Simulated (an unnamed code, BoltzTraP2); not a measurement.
# CdGeS2 (invented, alpha-NaFeO2 type): deformation potentials from strained cells

Wanted: volume and shear deformation potentials of CdGeS2 (invented, alpha-NaFeO2 type), with elastic constants from the same runs. The cell was relaxed beforehand at this level; its volume lies 6.9 % over that of the starting entry.

Method: DFT PBE, scalar-relativistic, plane waves, PAW, in the unnamed code.

## (1) The structure

Symmetry: R-3m, No. 166, trigonal system. The conventional cell has a = 3.898 Å, b = 3.898 Å, c = 18.762 Å, α = 90.00°, β = 90.00°, γ = 120.00°. Nearest to Cd lie 6 S at 2.75 Å. Nearest to Ge lie 6 S at 2.73 Å. Nearest to S lie 3 Ge at 2.73 Å and 3 Cd at 2.75 Å. Farther neighbours and most contacts between anions are not listed.

## (2) Tighter thresholds

The runs that follow take small differences, which need a base closer to rest than an ordinary relaxation gives.

Contents of input.yaml:

```yaml
crystal:
  lattice:
    - [1.9489213106, 1.1252100749, 6.253880907]
    - [-1.9489213106, 1.1252100749, 6.253880907]
    - [0.0, -2.250420655, 6.2538808161]
  atoms:
    - { symbol: Cd, position: [1.0, 0.0, 0.0] }
    - { symbol: Ge, position: [0.5, 0.5, 0.5] }
    - { symbol: S, position: [0.2492990163, 0.2492990163, 0.2492990163] }
    - { symbol: S, position: [0.7507009837, 0.7507009837, 0.7507009837] }
kpoints:
  mp_grid: { grid: [12, 12, 12] }
hamiltonian:
  xc: pbe
scf:
  occupations: { method: fixed }
output:
  forces: true
  stress: true
  eigenvalues: true
relax:
  adjacent_minimum: "off"
  f_tol: 0.001
  max_steps: 60
  cell: { stress_tol: 0.01 }
```

On the command line:

```
dft run input.yaml --threads 2 --pin off --max-ram 5120MiB --backend cpu --events-out ev --progress --plain --runs-dir out
```

Numbers of over 12 decimals in the logs are rounded to 6 here.

The log of the run:

```text
[...]
cell:  # Å, volume = 82.2906 Å³
    - [1.948949, 1.125226, 6.254015]
    - [-1.948949, 1.125226, 6.254015]
    - [0, -2.250452, 6.254015]
  atoms:
    - { symbol: Cd, position: [1.000000, 0.0, -5.551115123125783e-17] }
    - { symbol: Ge, position: [0.5, 0.5, 0.500000] }
    - { symbol: S, position: [0.249288, 0.249288, 0.249288] }
    - { symbol: S, position: [0.750712, 0.750712, 0.750712] }
[key lines of the parts left out:]
SCF converged after 6 iterations
Free energy (F): -14354.983250 eV
Fermi energy:    9.050488 eV
P = ⅓ Tr σ = 0.0000 GPa (0.000 kbar)
```

Elapsed: 12 s, on 2 threads of AMD EPYC 9R45, shared host; peak memory 0.69 GiB.

Little changed from the start: no atom moved by 0.005 Å and no cell edge by 0.1 %.

Numbers from this step:

```yaml
free_energy: -14354.9832 eV
pressure: 5.29e-6 GPa
energy_per_atom: -3588.7458 eV
volume_per_atom: 20.57 Å³
vbm_k: 0, 0.1667, -0.1667
cbm_k: 0.25, -0.5, -0.25
gap_on_the_ground_state_mesh: 0.5695 eV
direct_gap_on_the_ground_state_mesh: 1.362 eV
```

## (3) Effective masses

Central differences along 13 directions give the curvature at each extremum. Two step lengths are used, which the caption names.

Contents of input.yaml:

```yaml
crystal:
  lattice:
    - [1.9489488479, 1.1252259735, 6.2540148065]
    - [-1.9489488479, 1.1252259735, 6.2540148065]
    - [0.0, -2.2504524523, 6.2540147156]
  atoms:
    - { symbol: Cd, position: [1.0, 0.0, 0.0] }
    - { symbol: Ge, position: [0.5, 0.5, 0.5] }
    - { symbol: S, position: [0.2492881102, 0.2492881102, 0.2492881102] }
    - { symbol: S, position: [0.7507118898, 0.7507118898, 0.7507118898] }
kpoints:
  mp_grid: { grid: [12, 12, 12] }
hamiltonian:
  xc: pbe
scf:
  occupations: { method: gaussian, width: 0.01 }
  n_extra_bands: 10
output:
  eigenvalues: true
  eigenstates:
    kpoints:
      - [0.0, 0.0, -0.5]
      - [0.002481479, -0.002481479, -0.5]
      - [0.001432682, 0.001432682, -0.502865365]
      - [0.007962859, 0.007962859, -0.492037141]
      - [0.00276773, -0.000741611, -0.502026119]
      - [0.000741611, -0.00276773, -0.497973881]
      - [0.007385262, 0.003875921, -0.494369409]
      - [-0.003875921, -0.007385262, -0.505630591]
      [... 257 more points cut here ...]
checkpoint:
  read: start.run
  write: ck
  compress: false
  write_wavefunctions: false
  write_every: 100000
```

The log of the run:

```text
Warning: checkpoint.read: basis.xc_grid differs: saved 2, current 1 (points along each axis for each point of the dense box; where the key is left out runs that use forces, runs that use the stress, dielectric runs by a finite field, finite-displacement phonons, runs of phonons.displacement_patterns under a GGA or a meta-GGA, phonons by method: dfpt, dielectric runs by the response, runs on support functions, runs on [...]
[...]
--- Band table (eV; the first three rows and the last of 189) ---
  k-point 0: bands = [... 19 lower, 7.1768, 7.3502, 7.6550, 7.6550, 10.3886, 11.4561, 11.4561, 12.6622, ... 6 higher]
  k-point 1: bands = [... 19 lower, 7.1269, 7.3296, 7.5545, 7.9372, 10.6797, 11.0515, 11.6302, 13.4045, ... 6 higher]
  k-point 2: bands = [... 19 lower, 6.9368, 7.2698, 7.3193, 8.6704, 10.3557, 11.7295, 12.0509, 13.8079, ... 6 higher]
  k-point 188: bands = [... 19 lower, 7.2921, 7.4368, 7.4368, 8.7725, 10.1347, 12.0408, 12.0408, 13.7484, ... 6 higher]
[key lines of the parts left out:]
SCF converged after 6 iterations
Free energy (F): -14354.983241 eV
Fermi energy:    9.335222 eV
```

Run time: 6.3 s. Hardware: 2 threads; peak memory 0.67 GiB; 12 s of CPU time.

Numbers from this step:

| Property | Result |
| --- | --- |
| gap | 0.5269 eV |
| least direct gap at the extrema | 1.541 eV |

Principal masses from central differences at 0.008 and 0.03 1/Å; none where several bands meet, where no mass tensor could be fitted or where the gap at the point is too small for a parabola. Band extrema:

```tsv
band	point	k1	k2	k3	valleys in the zone	degeneracy	E - E_VBM (eV)	direct gap there (eV)	m1 (m_e)	m2 (m_e)	m3 (m_e)	DOS mass of one valley (m_e)	conductivity mass (m_e)	non-parabolicity (1/eV)
conduction	L	0	0	-0.5	3	1	0.539	2.025	0.161	0.196	0.645	0.273	0.233	-
conduction	(0.26,0.5,0.74)	0.2559	-0.5	-0.2559	6	1	0.5269	1.814	0.16	0.193	0.349	0.221	0.21	-
conduction	(0,0.19,0.19)	-0.0019	0.1888	0.1888	6	1	0.8838	1.541	0.168	0.212	0.291	0.218	0.213	-
valence	Γ-S_0 0.60	0	0.205	-0.205	6	1	0	2.529	0.142	0.62	1.52	0.512	0.323	-
valence	(0.38,0.38,0.51)	0.3842	0.3842	-0.4941	6	1	-0.0145	1.79	0.182	1.13	1.31	0.645	0.419	-
```

The refined gap is 0.527 eV, 43 meV under the value on the ground-state mesh, which misses an extremum.

## (4) Strained cell: uniform, +0.5 %

Uniform scaling of the cell gives the volume potentials and the stiffness against it.

The cell differs from the one that the last finished run ended in (a 6.647 → 6.680 Å, b 6.647 → 6.680 Å, c 6.647 → 6.680 Å).

Contents of input.yaml:

```yaml
crystal:
  lattice:
    - [1.9586935921, 1.1308521034, 6.2852848806]
    - [-1.9586935921, 1.1308521034, 6.2852848806]
    - [0.0, -2.2617047146, 6.2852847892]
  atoms:
    - { symbol: Cd, position: [1.0, 0.0, 0.0] }
    - { symbol: Ge, position: [0.5, 0.5, 0.5] }
    - { symbol: S, position: [0.2492881102, 0.2492881102, 0.2492881102] }
    - { symbol: S, position: [0.7507118898, 0.7507118898, 0.7507118898] }
kpoints:
  mp_grid: { grid: [9, 9, 9] }
hamiltonian:
  xc: pbe
scf:
  occupations: { method: gaussian, width: 0.01 }
  n_extra_bands: 7
output:
  forces: true
  stress: true
  eigenvalues: true
  eigenstates:
    kpoints:
      - [0.0, 0.0, 0.5]
      - [0.0, 0.5, 0.0]
      - [0.5, 0.0, 0.0]
      - [-0.255949658, 0.5, 0.255949658]
      - [-0.255949658, 0.255949658, 0.5]
      - [0.5, -0.255949658, 0.255949658]
      - [0.00191196, -0.188831093, -0.188831093]
      - [-0.188831093, 0.00191196, -0.188831093]
      - [-0.188831093, -0.188831093, 0.00191196]
      - [0.0, -0.205034927, 0.205034927]
      - [-0.205034927, 0.0, 0.205034927]
      - [-0.205034927, 0.205034927, 0.0]
  write_potential: true
  volumetric_format: npy
relax:
  adjacent_minimum: "off"
  f_tol: 0.002
  max_steps: 30
```

The log of the run:

```text
[...]
--- Relaxed structure (3 steps of the walk, 3 accepted, 0 SCFs on fresh bases) ---
  F+E_penalty+E_count = -14354.97911474 eV   max|allowed force component| = 9.329e-7 eV/Å
  atoms:
    - { symbol: Cd, position: [1.0, 5.551115123125783e-17, -5.551115123125783e-17] }
    - { symbol: Ge, position: [0.500000, 0.500000, 0.5] }
    - { symbol: S, position: [0.249390, 0.249390, 0.249390] }
    - { symbol: S, position: [0.750610, 0.750610, 0.750610] }
[key lines of the parts left out:]
SCF converged after 6 iterations
Free energy (F): -14354.979115 eV
Fermi energy:    9.155316 eV
P = ⅓ Tr σ = -0.9867 GPa (-9.867 kbar)
```

Elapsed: 5.2 s, on 2 threads; peak memory 0.55 GiB.

Hardly anything moved in the relaxation; the energy changed by under 0.2 meV an atom.

From the run's Fermi level; bands 1 to 23 are filled. Levels at the listed points:

```tsv
k1	k2	k3	band 21 (eV)	band 22 (eV)	band 23 (eV)	band 24 (eV)	band 25 (eV)	band 26 (eV)
0	0	0.5	-3.012	-2.724	-1.767	0.249	3.673	3.693
0	0.5	0	-3.012	-2.724	-1.767	0.249	3.673	3.693
0.5	0	0	-3.012	-2.724	-1.767	0.249	3.673	3.693
-0.2559	0.5	0.2559	-2.778	-2.681	-1.583	0.2406	3.518	3.666
-0.2559	0.2559	0.5	-2.778	-2.681	-1.583	0.2406	3.518	3.666
0.5	-0.2559	0.2559	-2.778	-2.681	-1.583	0.2406	3.518	3.666
0.0019	-0.1888	-0.1888	-2.011	-1.887	-0.9633	0.573	2.766	3
-0.1888	0.0019	-0.1888	-2.011	-1.887	-0.9633	0.573	2.766	3
-0.1888	-0.1888	0.0019	-2.011	-1.887	-0.9633	0.573	2.766	3
0	-0.205	0.205	-3.414	-1.499	-0.3203	2.2	2.608	2.937
-0.205	0	0.205	-3.414	-1.499	-0.3203	2.2	2.608	2.937
-0.205	0.205	0	-3.414	-1.499	-0.3203	2.2	2.608	2.937
```

The pressure is -0.99 GPa.

## (5) Strained cell: uniform, -0.5 %

The same strain reversed: the difference of the two runs gives the linear term.

The cell differs from the one that the last finished run ended in (a 6.680 → 6.613 Å, b 6.680 → 6.613 Å, c 6.680 → 6.613 Å).

Edit input.yaml of step 4 so:

```diff
@@ -2,5 +2,5 @@
   lattice:
-    - [1.9586935921, 1.1308521034, 6.2852848806]
-    - [-1.9586935921, 1.1308521034, 6.2852848806]
-    - [0.0, -2.2617047146, 6.2852847892]
+    - [1.9392041036, 1.1195998437, 6.2227447325]
+    - [-1.9392041036, 1.1195998437, 6.2227447325]
+    - [0.0, -2.23920019, 6.2227446421]
   atoms:
```

The log of the run:

```text
[...]
Crystal: 4 atoms, lattice volume = 81.062 Å³
Basis set: ecut = 420 eV, 1593 PW (Γ), FFT grids on a1−a2, a2, −a2+a3, exchange–correlation on 54×90×54 points (8 copies of the dense FFT grid, shifted against one another)
Bands: 30, of which v1, the nominal top of the filled ones, is band 23 counted from 1 (22 counted from 0)
Symmetry: 12 space group operations
[...]
--- Relaxed structure (3 steps of the walk, 3 accepted, 0 SCFs on fresh bases) ---
  F+E_penalty+E_count = -14354.97896934 eV   max|allowed force component| = 3.359e-7 eV/Å
  atoms:
    - { symbol: Cd, position: [1.0, 1.1102230246251565e-16, 0.0] }
    - { symbol: Ge, position: [0.5, 0.5, 0.5] }
    - { symbol: S, position: [0.249179, 0.249179, 0.249179] }
    - { symbol: S, position: [0.750821, 0.750821, 0.750821] }
[key lines of the parts left out:]
SCF converged after 6 iterations
Free energy (F): -14354.978969 eV
Fermi energy:    9.638532 eV
P = ⅓ Tr σ = 1.0598 GPa (10.598 kbar)
```

It took 5 s on 2 threads; peak memory 0.54 GiB.

No atom moved by 0.005 Å in the relaxation.

From the run's Fermi level; bands 1 to 23 are filled. Levels at the listed points:

```tsv
k1	k2	k3	band 21 (eV)	band 22 (eV)	band 23 (eV)	band 24 (eV)	band 25 (eV)	band 26 (eV)
0	0	0.5	-3.152	-2.857	-1.815	0.2172	3.749	3.778
0	0.5	0	-3.152	-2.857	-1.815	0.2172	3.749	3.778
0.5	0	0	-3.152	-2.857	-1.815	0.2172	3.749	3.778
-0.2559	0.5	0.2559	-2.904	-2.813	-1.6	0.201	3.585	3.741
-0.2559	0.2559	0.5	-2.904	-2.813	-1.6	0.201	3.585	3.741
0.5	-0.2559	0.2559	-2.904	-2.813	-1.6	0.201	3.585	3.741
0.0019	-0.1888	-0.1888	-2.113	-1.981	-0.9607	0.5839	2.802	3.035
-0.1888	0.0019	-0.1888	-2.113	-1.981	-0.9607	0.5839	2.802	3.035
-0.1888	-0.1888	0.0019	-2.113	-1.981	-0.9607	0.5839	2.802	3.035
0	-0.205	0.205	-3.568	-1.568	-0.2895	2.247	2.629	2.982
-0.205	0	0.205	-3.568	-1.568	-0.2895	2.247	2.629	2.982
-0.205	0.205	0	-3.568	-1.568	-0.2895	2.247	2.629	2.982
```

The pressure is 1.06 GPa.

## (6) Strained cell: along x, +0.5 %

A stretch along x gives the potentials and stresses for that axis.

Edit input.yaml of step 5 so:

```diff
@@ -2,5 +2,5 @@
   lattice:
-    - [1.9392041036, 1.1195998437, 6.2227447325]
-    - [-1.9392041036, 1.1195998437, 6.2227447325]
-    - [0.0, -2.23920019, 6.2227446421]
+    - [1.9586935921, 1.1252259735, 6.2540148065]
+    - [-1.9586935921, 1.1252259735, 6.2540148065]
+    - [0.0, -2.2504524523, 6.2540147156]
   atoms:
```

The log of the run:

```text
[...]
Crystal: 4 atoms, lattice volume = 82.702 Å³
Basis set: ecut = 420 eV, 1647 PW (Γ), FFT grids on a1−a2, a2, −a2+a3, exchange–correlation on 54×90×54 points (8 copies of the dense FFT grid, shifted against one another)
Bands: 30, of which v1, the nominal top of the filled ones, is band 23 counted from 1 (22 counted from 0)
Symmetry: 4 space group operations
[...]
--- Relaxed structure (3 steps of the walk, 3 accepted, 0 SCFs on fresh bases) ---
  F+E_penalty+E_count = -14354.98224112 eV   max|allowed force component| = 2.605e-4 eV/Å
  atoms:
    - { symbol: Cd, position: [1.0, 0.0, 0.0] }
    - { symbol: Ge, position: [0.500000, 0.500000, 0.500000] }
    - { symbol: S, position: [0.249042, 0.249042, 0.249872] }
    - { symbol: S, position: [0.750958, 0.750958, 0.750128] }
[key lines of the parts left out:]
SCF converged after 6 iterations
Free energy (F): -14354.982241 eV
Fermi energy:    9.312134 eV
P = ⅓ Tr σ = -0.3435 GPa (-3.435 kbar)
```

Run time: 11 s. Hardware: 2 threads; peak memory 0.72 GiB.

Hardly anything moved in the relaxation; the energy changed by under 0.2 meV an atom.

From the run's Fermi level; bands 1 to 23 are filled. Levels at the listed points:

```tsv
k1	k2	k3	band 21 (eV)	band 22 (eV)	band 23 (eV)	band 24 (eV)	band 25 (eV)	band 26 (eV)
0	0	0.5	-3.085	-2.791	-1.798	0.219	3.691	3.713
0	0.5	0	-3.051	-2.762	-1.77	0.2512	3.71	3.744
0.5	0	0	-3.051	-2.762	-1.77	0.2512	3.71	3.744
-0.2559	0.5	0.2559	-2.812	-2.711	-1.591	0.231	3.52	3.698
-0.2559	0.2559	0.5	-2.807	-2.72	-1.577	0.2413	3.559	3.708
0.5	-0.2559	0.2559	-2.812	-2.711	-1.591	0.231	3.52	3.698
0.0019	-0.1888	-0.1888	-2.044	-1.899	-0.9634	0.5787	2.76	3.015
-0.1888	0.0019	-0.1888	-2.044	-1.899	-0.9634	0.5787	2.76	3.015
-0.1888	-0.1888	0.0019	-2.057	-1.914	-0.973	0.565	2.78	2.999
0	-0.205	0.205	-3.457	-1.517	-0.3184	2.215	2.599	2.954
-0.205	0	0.205	-3.457	-1.517	-0.3184	2.215	2.599	2.954
-0.205	0.205	0	-3.478	-1.512	-0.2919	2.24	2.629	2.957
```

## (7) Strained cell: along x, -0.5 %

The opposite sign, so that central differences cancel the even orders.

Edit input.yaml of step 6 so:

```diff
@@ -2,4 +2,4 @@
   lattice:
-    - [1.9586935921, 1.1252259735, 6.2540148065]
-    - [-1.9586935921, 1.1252259735, 6.2540148065]
+    - [1.9392041036, 1.1252259735, 6.2540148065]
+    - [-1.9392041036, 1.1252259735, 6.2540148065]
     - [0.0, -2.2504524523, 6.2540147156]
```

The log of the run:

```text
[...]
Crystal: 4 atoms, lattice volume = 81.879 Å³
Basis set: ecut = 420 eV, 1623 PW (Γ), FFT grids on a1−a2, a2, −a2+a3, exchange–correlation on 54×90×54 points (8 copies of the dense FFT grid, shifted against one another)
Bands: 30, of which v1, the nominal top of the filled ones, is band 23 counted from 1 (22 counted from 0)
Symmetry: 4 space group operations
[...]
--- Relaxed structure (3 steps of the walk, 3 accepted, 0 SCFs on fresh bases) ---
  F+E_penalty+E_count = -14354.98221223 eV   max|allowed force component| = 1.362e-4 eV/Å
  atoms:
    - { symbol: Cd, position: [1.000000, -5.551115123125783e-17, 0.0] }
    - { symbol: Ge, position: [0.500000, 0.500000, 0.500000] }
    - { symbol: S, position: [0.249522, 0.249522, 0.248718] }
    - { symbol: S, position: [0.750478, 0.750478, 0.751282] }
[key lines of the parts left out:]
SCF converged after 6 iterations
Free energy (F): -14354.982212 eV
Fermi energy:    9.474689 eV
P = ⅓ Tr σ = 0.3572 GPa (3.572 kbar)
```

Wall time 11 s (2 threads); peak memory 0.71 GiB; 22 s of CPU time.

No atom moved by 0.005 Å in the relaxation.

From the run's Fermi level; bands 1 to 23 are filled. Levels at the listed points:

```tsv
k1	k2	k3	band 21 (eV)	band 22 (eV)	band 23 (eV)	band 24 (eV)	band 25 (eV)	band 26 (eV)
0	0	0.5	-3.074	-2.785	-1.78	0.2512	3.734	3.76
0	0.5	0	-3.109	-2.816	-1.809	0.2185	3.713	3.73
0.5	0	0	-3.109	-2.816	-1.809	0.2185	3.713	3.73
-0.2559	0.5	0.2559	-2.869	-2.778	-1.59	0.2142	3.582	3.715
-0.2559	0.2559	0.5	-2.871	-2.77	-1.604	0.2042	3.546	3.701
0.5	-0.2559	0.2559	-2.869	-2.778	-1.59	0.2142	3.582	3.715
0.0019	-0.1888	-0.1888	-2.079	-1.962	-0.9582	0.5806	2.806	3.027
-0.1888	0.0019	-0.1888	-2.079	-1.962	-0.9582	0.5806	2.806	3.027
-0.1888	-0.1888	0.0019	-2.062	-1.95	-0.9485	0.5947	2.791	3.039
0	-0.205	0.205	-3.521	-1.546	-0.2893	2.235	2.642	2.963
-0.205	0	0.205	-3.521	-1.546	-0.2893	2.235	2.642	2.963
-0.205	0.205	0	-3.499	-1.552	-0.3161	2.21	2.612	2.962
```

## (8) Strained cell: along z, +0.5 %

A stretch along z gives the potentials and stresses for that axis.

The cell differs from the one that the last finished run ended in (a 6.644 → 6.676 Å, b 6.644 → 6.676 Å, c 6.647 → 6.676 Å).

Edit input.yaml of step 7 so:

```diff
@@ -2,5 +2,5 @@
   lattice:
-    - [1.9392041036, 1.1252259735, 6.2540148065]
-    - [-1.9392041036, 1.1252259735, 6.2540148065]
-    - [0.0, -2.2504524523, 6.2540147156]
+    - [1.9489488479, 1.1252259735, 6.2852848806]
+    - [-1.9489488479, 1.1252259735, 6.2852848806]
+    - [0.0, -2.2504524523, 6.2852847892]
   atoms:
```

The log of the run:

```text
[...]
Crystal: 4 atoms, lattice volume = 82.702 Å³
Basis set: ecut = 420 eV, 1641 PW (Γ), FFT grids on a1−a2, a2, −a2+a3, exchange–correlation on 54×90×54 points (8 copies of the dense FFT grid, shifted against one another)
Bands: 30, of which v1, the nominal top of the filled ones, is band 23 counted from 1 (22 counted from 0)
Symmetry: 12 space group operations
[...]
--- Relaxed structure (3 steps of the walk, 3 accepted, 0 SCFs on fresh bases) ---
  F+E_penalty+E_count = -14354.98234474 eV   max|allowed force component| = 5.188e-6 eV/Å
  atoms:
    - { symbol: Cd, position: [1.0, 0.0, -5.551115123125783e-17] }
    - { symbol: Ge, position: [0.5, 0.5, 0.500000] }
    - { symbol: S, position: [0.249325, 0.249325, 0.249325] }
    - { symbol: S, position: [0.750675, 0.750675, 0.750675] }
[key lines of the parts left out:]
SCF converged after 6 iterations
Free energy (F): -14354.982345 eV
Fermi energy:    9.314812 eV
P = ⅓ Tr σ = -0.3173 GPa (-3.173 kbar)
```

It took 5.1 s on 2 threads; peak memory 0.53 GiB.

From the run's Fermi level; bands 1 to 23 are filled. Levels at the listed points:

```tsv
k1	k2	k3	band 21 (eV)	band 22 (eV)	band 23 (eV)	band 24 (eV)	band 25 (eV)	band 26 (eV)
0	0	0.5	-3.046	-2.757	-1.786	0.2392	3.691	3.7
0	0.5	0	-3.046	-2.757	-1.786	0.2392	3.691	3.7
0.5	0	0	-3.046	-2.757	-1.786	0.2392	3.691	3.7
-0.2559	0.5	0.2559	-2.836	-2.741	-1.59	0.2185	3.556	3.676
-0.2559	0.2559	0.5	-2.836	-2.741	-1.59	0.2185	3.556	3.676
0.5	-0.2559	0.2559	-2.836	-2.741	-1.59	0.2185	3.556	3.676
0.0019	-0.1888	-0.1888	-2.034	-1.938	-0.9513	0.5847	2.801	3.022
-0.1888	0.0019	-0.1888	-2.034	-1.938	-0.9513	0.5847	2.801	3.022
-0.1888	-0.1888	0.0019	-2.034	-1.938	-0.9513	0.5847	2.801	3.022
0	-0.205	0.205	-3.462	-1.53	-0.3086	2.205	2.631	2.946
-0.205	0	0.205	-3.462	-1.53	-0.3086	2.205	2.631	2.946
-0.205	0.205	0	-3.462	-1.53	-0.3086	2.205	2.631	2.946
```

(Part 1 of 2 ends here.)

[Launcher and loader lines and one remark on files are left out of these logs.]

[Logs are printed without paths, hosts, clocks, repeated set-up lines and the standing remarks that a program may print on its own settings, such as how far it seeks lower states.]

[Hosts, paths, dates, database ids (printed as entryN), source tags and the programs' standing remarks are cut or masked in the printed files.]
